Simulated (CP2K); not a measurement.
# Inner-shell spectrum of thioanisole

Wanted: line positions and strengths at the C K edge of thioanisole.

Program: CP2K 2026.2. Level of theory: linear-response TDDFT with core-valence separation, all-electron GAPW. Results are calculated unless marked as measured.

## Step 1: The starting structure

Bond lengths: C1–S2 1.812 Å, S2–C3 1.784 Å, C3–C4 1.399 Å, C4–C5 1.397 Å, C5–C6 1.394 Å, C6–C7 1.394 Å, C3–C8 1.398 Å, C7–C8 1.397 Å, C1–H9 1.093 Å, C1–H10 1.093 Å, C1–H11 1.094 Å, C4–H12 1.087 Å, C5–H13 1.087 Å, C6–H14 1.087 Å. Angles: C1–S2–C3 99.9°, S2–C1–H9 109.0°, S2–C1–H10 111.0°, S2–C1–H11 110.6°, H9–C1–H10 108.3°, H9–C1–H11 108.5°, H10–C1–H11 109.5°, S2–C3–C4 121.6°, S2–C3–C8 119.1°, C4–C3–C8 119.3°, C3–C4–C5 120.3°, C3–C4–H12 120.7°, C5–C4–H12 119.0°, C4–C5–C6 120.1°.

## Step 2: Geometry

The start structure is a rough guess, built from the bonding pattern.

File run.inp:

```
&GLOBAL
  PROJECT mol
  RUN_TYPE GEO_OPT
  PRINT_LEVEL LOW
  PREFERRED_DIAG_LIBRARY SCALAPACK
&END GLOBAL
&MOTION
  &GEO_OPT
    OPTIMIZER BFGS
    MAX_ITER 60
    MAX_FORCE 6.0E-4
    MAX_DR 6.0E-3
    RMS_DR 3.0E-3
  &END GEO_OPT
&END MOTION
&FORCE_EVAL
  &DFT
    BASIS_SET_FILE_NAME BASIS_MOLOPT_UZH
    POTENTIAL_FILE_NAME POTENTIAL_UZH
    CHARGE 0
    &MGRID
      CUTOFF 320
      REL_CUTOFF 40
    &END MGRID
    &SCF
      EPS_SCF 1.0E-6
      MAX_SCF 60
    &END SCF
    &XC
      &XC_FUNCTIONAL PBE
      &END XC_FUNCTIONAL
    &END XC
  &END DFT
  &SUBSYS
    &CELL
      ABC 15 15 15
      PERIODIC XYZ
    &END CELL
    &TOPOLOGY
      &CENTER_COORDINATES
      &END CENTER_COORDINATES
    &END TOPOLOGY
    &COORD
      C    -2.805400   -0.601200   -0.213400
      S    -1.803100    0.328500   -1.403300
      C    -0.219100    0.263600   -0.585500
      C     0.394100   -0.953000   -0.269600
      C     1.640400   -0.972100    0.361400
      C     2.283700    0.224500    0.672700
      C     1.685100    1.440500    0.348000
      C     0.439400    1.459600   -0.283400
      H    -3.853600   -0.560000   -0.521900
      H    -2.499100   -1.649800   -0.179200
      H    -2.720700   -0.163400    0.785200
      H    -0.082800   -1.896100   -0.522300
      H     2.111500   -1.921300    0.603400
      H     3.254600    0.209600    1.161300
      H     2.188300    2.375000    0.582300
      H    -0.013300    2.415800   -0.535600
    &END COORD
    &KIND C
      BASIS_SET TZV2P-MOLOPT-PBE-GTH-q4
      POTENTIAL GTH-PBE-q4
    &END KIND
    &KIND S
      BASIS_SET TZV2P-MOLOPT-PBE-GTH-q6
      POTENTIAL GTH-PBE-q6
    &END KIND
    &KIND H
      BASIS_SET TZV2P-MOLOPT-PBE-GTH-q1
      POTENTIAL GTH-PBE-q1
    &END KIND
  &END SUBSYS
&END FORCE_EVAL
```

Started as:

```sh
OMP_NUM_THREADS=2 cp2k.psmp -i run.inp -o run.out
```

Numbers of over 12 decimals in the logs are rounded to 6 here.

What it wrote:

```text
 [... set-up and first SCF ...]
    18 DIIS/Diag.  0.42E-06    2.2     0.00000050       -54.7683267537 -1.75E-12
  *** SCF run converged in    18 steps ***
  Electronic density on regular grids:        -41.9999999997        0.0000000003
  Core density on regular grids:               41.9999999965       -0.0000000035
  Total charge density on r-space grids:       -0.0000000032
  Total charge density g-space grids:          -0.0000000032
  Overlap energy of the core charge distribution:               3.92578e-06
[...]
Total charge density on r-space grids:       -0.0000000032
  Total charge density g-space grids:          -0.0000000032
  Overlap energy of the core charge distribution:               3.59302e-06
  Self energy of the core charge distribution:               -128.745377
  Core Hamiltonian energy:                                     38.479294
  Hartree energy:                                              52.762212
  Exchange-correlation energy:                                -17.267942
  Total energy:                                               -54.771810
 ENERGY| Total FORCE_EVAL ( QS ) energy [hartree]            -54.771810
```

Run time: 22 min. Hardware: 2 threads of Arm Neoverse V1, shared host; peak memory 1.6 GiB.

The optimisation converged. Bond lengths (Å): C1–S2 1.806, S2–C3 1.765, C3–C4 1.404, C3–C8 1.409, C4–C5 1.400, C5–C6 1.396, C6–C7 1.401, C7–C8 1.393, C–H 1.088 to 1.098.

## Step 3: C K edge, PBEh(45%), aug-cc-pVDZ

One atom of each bonding pattern is excited: C1 (bonded to S and 3 H), C3 (bonded to 2 C and S), C4 (bonded to 2 C and H), C5 (bonded to 2 C and H) and C6 (bonded to 2 C and H). In this conformer some atoms with the same bonds differ in their surroundings; their lines aren't computed.

File run.inp:

```
&GLOBAL
  PROJECT mol
  RUN_TYPE ENERGY
  PRINT_LEVEL LOW
  PREFERRED_DIAG_LIBRARY SCALAPACK
&END GLOBAL
&FORCE_EVAL
  &DFT
    BASIS_SET_FILE_NAME EMSL_BASIS_SETS
    POTENTIAL_FILE_NAME POTENTIAL
    AUTO_BASIS RI_XAS MEDIUM
    CHARGE 0
    &MGRID
      CUTOFF 300
      REL_CUTOFF 50
      NGRIDS 5
    &END MGRID
    &QS
      METHOD GAPW
    &END QS
    &POISSON
      PERIODIC NONE
      PSOLVER WAVELET
    &END POISSON
    &SCF
      SCF_GUESS ATOMIC
      EPS_SCF 1.0E-07
      MAX_SCF 60
    &END SCF
    &XC
      &XC_FUNCTIONAL
        &HYB_GGA_XC_PBEH
          _BETA 0.45
        &END HYB_GGA_XC_PBEH
      &END XC_FUNCTIONAL
      &HF
        FRACTION 0.45
        &MEMORY
          MAX_MEMORY 6000
        &END MEMORY
      &END HF
    &END XC
    &XAS_TDP
      &DONOR_STATES
        DEFINE_EXCITED BY_INDEX
        ATOM_LIST 1 3 4 5 6
        STATE_TYPES 1s 1s 1s 1s 1s
        N_SEARCH 12
        LOCALIZE
      &END DONOR_STATES
      TAMM_DANCOFF T
      N_EXCITED 30
      GRID C 150 200
      &KERNEL
        RI_REGION 3
        &XC_FUNCTIONAL
          &HYB_GGA_XC_PBEH
            _BETA 0.45
          &END HYB_GGA_XC_PBEH
        &END XC_FUNCTIONAL
        &EXACT_EXCHANGE
          FRACTION 0.45
        &END EXACT_EXCHANGE
      &END KERNEL
    &END XAS_TDP
    &LOCALIZE
    &END LOCALIZE
  &END DFT
  &SUBSYS
    &CELL
      ABC 16 16 16
      PERIODIC NONE
    &END CELL
    &TOPOLOGY
      &CENTER_COORDINATES
      &END CENTER_COORDINATES
    &END TOPOLOGY
    &COORD
      C    -2.799745   -0.870042   -0.369558
      S    -1.999019    0.705019   -0.743372
      C    -0.325014    0.449297   -0.245566
      C     0.184733   -0.752746    0.271451
      C     1.533698   -0.841727    0.635355
      C     2.387137    0.254110    0.491691
      C     1.878829    1.453734   -0.022305
      C     0.538237    1.554372   -0.387922
      H    -3.852777   -0.737941   -0.647127
      H    -2.377911   -1.691270   -0.963188
      H    -2.743427   -1.108447    0.700448
      H    -0.457177   -1.622724    0.394716
      H     1.914724   -1.781672    1.035737
      H     3.435776    0.177313    0.776008
      H     2.530949    2.319773   -0.139246
      H     0.150988    2.492952   -0.787123
    &END COORD
    &KIND C
      BASIS_SET aug-cc-pVDZ
      POTENTIAL ALL
    &END KIND
    &KIND S
      BASIS_SET aug-cc-pVDZ
      POTENTIAL ALL
    &END KIND
    &KIND H
      BASIS_SET aug-cc-pVDZ
      POTENTIAL ALL
    &END KIND
  &END SUBSYS
&END FORCE_EVAL
```

What it wrote:

```text
[banner, memory and clock lines left out]
 [... set-up lines ...]
 [... banner ...]
 TOTAL NUMBERS AND MAXIMUM NUMBERS
  Total number of            - Atomic kinds:                                   3
                             - Atoms:                                         16
                             - Shell sets:                                   104
                             - Shells:                                       114
                             - Primitive Cartesian functions:                199
                             - Cartesian basis functions:                    276
                             - Spherical basis functions:                    260
  Maximum angular momentum of the orbital basis functions:                     2
 SCF PARAMETERS         Density guess:                                    ATOMIC
                        max_scf:                                              60
                        max_scf_history:                                       0
                        max_diis:                                              4
                        eps_scf:                                        1.00E-07
                        eps_scf_history:                                0.00E+00
                        eps_diis:                                       1.00E-01
                        eps_eigval:                                     1.00E-05
                        level_shift [a.u.]:                             0.000000
                        Mixing method:                           DIRECT_P_MIXING
                        No outer SCF
 Extrapolation method: initial_guess
 Number of electrons:                                                         66
 Number of occupied orbitals:                                                 33
 Number of molecular orbitals:                                                33
 Number of orbital functions:                                                260
 Number of independent orbital functions:                                    260
 SCF WAVEFUNCTION OPTIMIZATION
  Step     Update method      Time    Convergence         Total energy    Change
     1 P_Mix/Diag. 0.40E+00   47.0     5.95312685      -671.7998353810 -6.72E+02
     2 P_Mix/Diag. 0.40E+00    8.6     3.52482197      -670.5312437910  1.27E+00
     3 P_Mix/Diag. 0.40E+00    8.5     2.11607146      -669.9567279828  5.75E-01
     4 P_Mix/Diag. 0.40E+00    8.7     1.27752926      -669.6827275981  2.74E-01
     5 P_Mix/Diag. 0.40E+00    9.2     0.77051062      -669.5445671316  1.38E-01
     6 P_Mix/Diag. 0.40E+00    8.9     0.46341742      -669.4714032134  7.32E-02
     7 P_Mix/Diag. 0.40E+00    8.7     0.27766012      -669.4311256513  4.03E-02
     8 P_Mix/Diag. 0.40E+00    8.5     0.16566257      -669.4083124927  2.28E-02
     9 P_Mix/Diag. 0.40E+00    8.5     0.09840704      -669.3951334625  1.32E-02
    10 DIIS/Diag.  0.73E-03    8.5     0.05577673      -669.3874187339  7.71E-03
    11 DIIS/Diag.  0.33E-04    8.6     0.00015466      -669.3761473042  1.13E-02
    12 DIIS/Diag.  0.14E-04    8.6     0.00006172      -669.3761473131 -8.89E-09
    13 DIIS/Diag.  0.70E-05    8.7     0.00005162      -669.3761473138 -6.81E-10
    14 DIIS/Diag.  0.14E-05    8.7     0.00001179      -669.3761473139 -1.73E-10
    15 DIIS/Diag.  0.96E-06    8.7     0.00000457      -669.3761473139 -1.66E-11
    16 DIIS/Diag.  0.53E-06    8.7     0.00000095      -669.3761473139 -1.93E-12
    17 DIIS/Diag.  0.30E-06    8.7     0.00000047      -669.3761473139 -3.41E-13
    18 DIIS/Diag.  0.54E-07    8.7     0.00000018      -669.3761473139 -1.25E-12
    19 DIIS/Diag.  0.30E-07    8.8     0.00000003      -669.3761473139  3.41E-13
  *** SCF run converged in    19 steps ***
  Electronic density on regular grids:        -46.0070702262       19.9929297738
  Core density on regular grids:               66.0000000000       -0.0000000000
  Hard and soft densities (Lebedev):         -327.5602661947     -307.5673362994
  Total Rho_soft + Rho1_hard - Rho1_soft      -66.0000001216
  Total charge density (r-space):              -0.0000001216
  Total Rho_soft + Rho0_soft (g-space):        -0.0000000319
  Overlap energy of the core charge distribution:               1.3254e-05
  Self energy of the core charge distribution:               -387.016510
  Core Hamiltonian energy:                                   -275.911246
  Hartree energy:                                             133.496606
  Exchange-correlation energy:                                -12.216138
  Hartree-Fock Exchange energy:                               -28.861440
  GAPW| Exc from hard and soft atomic rho1:                   -25.162079
  GAPW| local Eh = 1 center integrals:                        -73.705353
  Total energy:                                              -669.376147
  !===========================================================================!
  !                              XAS TDP                                      !
  !    Starting TDDFPT driven X-rays absorption spectroscopy calculations     !
  !===========================================================================!
  # Create and initialize the XAS_TDP environment
 LOCALIZE| The spread relative to a set of orbitals is computed
 LOCALIZE| Orbitals to be localized: Those with index between          1 and       12
[...]
[... set-up lines ...]
  XAS_TDP| Exact Exchange Kernel: Yes
  EXACT_EXCHANGE| Scale: 0.450
  EXACT_EXCHANGE| Potential : Coulomb
  EXACT_EXCHANGE| EPS_SCREENING: 1.0E-08
  XAS_TDP| Overlap matrix occupation:  1.00
  # Localizing core orbitals for better identification
    Spread Functional     sum_in -w_i ln(|z_in|^2)    sum_in w_i(1-|z_in|^2)
                          sum_in w_i(1-|z_in|^2)/n
    Initial Spread (Berry) :                13.8331362520       13.2310329869
                                             1.1025860822
    Localization by iterative Jacobi rotation
    Localization  for spin   1 converged in   4059 iterations
    Spread Functional     sum_in -w_i ln(|z_in|^2)    sum_in w_i(1-|z_in|^2)
                          sum_in w_i(1-|z_in|^2)/n
    Total Spread (Berry) :                   1.4961207797        1.4944885800
                                             0.1245407150
  # Diagonalize localized MOs wrt the KS matrix in the subspace of each excited
    atom for better donor state identification.
  # Assign the relevant subset of the   12  lowest energy MOs to excited atoms
                    Associated    Associated        Distance to   MO spread (Ang^2)
  Spin  MO index    atom index     atom kind    MO center (Ang)   -w_i ln(|z_ij|^2)
     1         2             3             C          2.554E-05           2.756E-02
     1         3             1             C          1.641E-05           2.756E-02
     1         4             5             C          4.432E-06           2.757E-02
     1         5             4             C          1.209E-05           2.757E-02
     1         8             6             C          2.107E-06           2.757E-02
  # Integrating the xc kernel on the atomic grids ...
      Excited atom, natoms in RI_REGION:
                 1                    7
                 3                   10
                 4                   11
                 5                    9
                 6                    9
  # Computing the RI 3-center Coulomb integrals ...
  # Computing the RI 3-center Exchange integrals for batch    1(/   3) of 2 atoms of kind: C
  # Start of calculations for donor state of type 1s for atom   4 of kind C
    The following localized MO(s) have been associated with the donor state(s)
    based on the overlap with the components of a minimal STO basis:
                                             Spin   MO index     overlap(sum)
                                                1          5          0.97526
    The next best overlap for spin 1 is 0.00000 for MO with index    1
    Mulliken population analysis retricted to the associated MO(s) yields:
                                                  Spin  MO index     charge
                                                     1         5      0.973
    Calculations done:
    First singlet XAS excitation energy (eV):                281.580888
  # Start of calculations for donor state of type 1s for atom   5 of kind C
    The following localized MO(s) have been associated with the donor state(s)
    based on the overlap with the components of a minimal STO basis:
                                             Spin   MO index     overlap(sum)
                                                1          4          0.97335
    The next best overlap for spin 1 is 0.00000 for MO with index    1
    Mulliken population analysis retricted to the associated MO(s) yields:
                                                  Spin  MO index     charge
                                                     1         4      0.971
    Calculations done:
    First singlet XAS excitation energy (eV):                281.381952
  # Computing the RI 3-center Exchange integrals for batch    2(/   3) of 1 atoms of kind: C
  # Start of calculations for donor state of type 1s for atom   6 of kind C
    The following localized MO(s) have been associated with the donor state(s)
    based on the overlap with the components of a minimal STO basis:
                                             Spin   MO index     overlap(sum)
                                                1          8          0.97672
    The next best overlap for spin 1 is 0.00000 for MO with index    1
    Mulliken population analysis retricted to the associated MO(s) yields:
                                                  Spin  MO index     charge
                                                     1         8      0.975
    Calculations done:
    First singlet XAS excitation energy (eV):                281.480759
  # Computing the RI 3-center Exchange integrals for batch    3(/   3) of 2 atoms of kind: C
  # Start of calculations for donor state of type 1s for atom   1 of kind C
    The following localized MO(s) have been associated with the donor state(s)
    based on the overlap with the components of a minimal STO basis:
                                             Spin   MO index     overlap(sum)
                                                1          3          0.99123
    The next best overlap for spin 1 is 0.00000 for MO with index    1
    Mulliken population analysis retricted to the associated MO(s) yields:
                                                  Spin  MO index     charge
                                                     1         3      0.991
    Calculations done:
    First singlet XAS excitation energy (eV):                283.994757
  # Start of calculations for donor state of type 1s for atom   3 of kind C
    The following localized MO(s) have been associated with the donor state(s)
    based on the overlap with the components of a minimal STO basis:
                                             Spin   MO index     overlap(sum)
                                                1          2          0.97288
    The next best overlap for spin 1 is 0.00000 for MO with index    1
    Mulliken population analysis retricted to the associated MO(s) yields:
                                                  Spin  MO index     charge
                                                     1         2      0.971
    Calculations done:
    First singlet XAS excitation energy (eV):                282.281825
  !===========================================================================!
  !     End of TDDFPT driven X-rays absorption spectroscopy calculations      !
  !===========================================================================!
 ENERGY| Total FORCE_EVAL ( QS ) energy [hartree]           -669.376147
```

Wall time 3.9 min (2 threads); peak memory 4.3 GiB.

[end of part 1 of 3]

[Banner, clock and machine lines of the logs are left out without a mark of their own.]

[Logs are printed without paths, hosts, clocks, repeated set-up lines and the standing remarks that a program may print on its own settings, such as how far it seeks lower states.]

[Hosts, paths, dates, database ids (printed as entryN), source tags and the programs' standing remarks are cut or masked in the printed files.]
